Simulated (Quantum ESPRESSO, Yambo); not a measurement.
SnSeS (1T monolayer (Janus)), treated twice.

The cell holds 3 atoms: 1 Sn, 1 S and 1 Se. Its edges and angles: a = 3.789 Å, b = 3.789 Å, c = 15.000 Å, α = 90.0°, β = 90.0°, γ = 120.0°. Vacuum lies along c.

```
Sn S Se
1.0
     3.78947    0.00000    0.00000
    -1.89473    3.28178    0.00000
     0.00000    0.00000   15.00000
Sn S Se
1 1 1
Direct
  0.00000 0.00000 0.50344
  0.33333 0.66667 0.60081
  0.66667 0.33333 0.39575
```

The structure was relaxed with PBE. The runs that relaxed it are not among those shown.

The first (Yambo, G0W0 on PBE, norm-conserving files, 6×6×1 mesh, 133 bands, screening to 129.3 eV, Godby-Needs plasmon pole) moved the gap on the mesh from 0.96 eV to 2.48 eV.

**Question.** What gap does the second give (Yambo, one-shot Hartree-Fock on PBE, norm-conserving files, 6×6×1 mesh, 133 bands, static)?

6.76 eV, that is +4.29 eV from the first. Without screening, exchange opens the gap far too much.

The norm-conserving file of at least one element keeps a d shell over frozen s and p shells of the same row. Exchange with those shells is missing from the self-energy, an error of 0.3 to 0.9 eV in cases checked, whose sign depends on which edge lies on those atoms.

The many-body steps are scalar-relativistic: spin-orbit coupling is not in them.

Measured cost of this study's runs, whether or not they are used above (SnSeS, 3 atoms, cutoff 78 Ry), all on 4 MPI ranks of Arm Neoverse V1, shared host:

| program | run | level | k-mesh | bands | wall time |
| --- | --- | --- | --- | --- | --- |
| Quantum ESPRESSO's pw.x | SCF | PBE | 9×9×1 | – | 27 s |
| Quantum ESPRESSO's pw.x | states at fixed density | PBE | 6×6×1 | 266 | 100 s |

Each time is that of one step. Some steps read the files of earlier runs, which need not all be listed here.

[Paths, hosts, dates, memory and timing lines, banners, echoed tables and standing remarks are left out of the program output.]

[Logs are printed without paths, hosts, clocks, repeated set-up lines and the standing remarks that a program may print on its own settings, such as how far it seeks lower states.]

[Runs of the session that timed out or met a known fault of the program may be left out.]

[Hosts, paths, dates, database ids (printed as entryN), source tags and the programs' standing remarks are cut or masked in the printed files.]

[This study's Quantum ESPRESSO runs used version 7.5.]
